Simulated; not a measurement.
Computed results, one entry a study.

## How Li(100) screens a field

The cell holds 7 atoms: 7 Li. Cell: a = 3.490 Å, b = 3.490 Å, c = 28.470 Å, α = 90.0°, β = 90.0°, γ = 90.0°. Vacuum lies along c.

```xyz
7
Lattice="3.4900 0.0000 0.0000 0.0000 3.4900 0.0000 0.0000 0.0000 28.4700" Properties=species:S:1:pos:R:3
Li    0.0000    0.0000    9.0000
Li    1.7450    1.7450   10.7450
Li    0.0000    0.0000   12.4900
Li    1.7450    1.7450   14.2350
Li    0.0000    0.0000   15.9800
Li    1.7450    1.7450   17.7250
Li    0.0000    0.0000   19.4700
```

```yaml
method: plane-wave DFT, r2SCAN, built-in PAW (and 2 further levels or steps)
program: unnamed code
settings_of_one_run: cutoff 500 eV, 14×14×1 k-mesh, smearing width 0.1 eV, metal Li, face 100, 7 layers
cost: 8 runs, 2.9 min in all on 2 threads of Intel Xeon Platinum 8559C (Emerald Rapids), shared host (the runs of this entry)
notes: The program’s warnings: xc potential rough in thin density. The atoms are held at bulk positions with the tabulated experimental lattice constant.
work_function: 3.03 eV
image_plane_upper_face: 2.12 Å
induced_electrons_on_the_upper_face_over_eps_0e: -0.991
equivalent_conductor_thickness_p_eps_0ae: 14.6 Å
inner_field_over_outer_field: 0.00425
```

The induced charge has its centre 2.12 Å outside the outermost atoms; this is the plane from which a capacitor's gap or an image potential counts. The equivalent conductor thickness exceeds the distance between the outer atoms by 4.14 Å, about the sum of the two image-plane distances.

[Logs are printed without paths, hosts, clocks, repeated set-up lines and the standing remarks that a program may print on its own settings, such as how far it seeks lower states.]

[Hosts, paths, dates, database ids (printed as entryN), source tags and the programs' standing remarks are cut or masked in the printed files.]

[Maps of the electrostatic potential energy from the program leave out the sawtooth potential of an applied field or a dipole correction, so their vacuum need not be flat; planar profiles and work functions include it.]
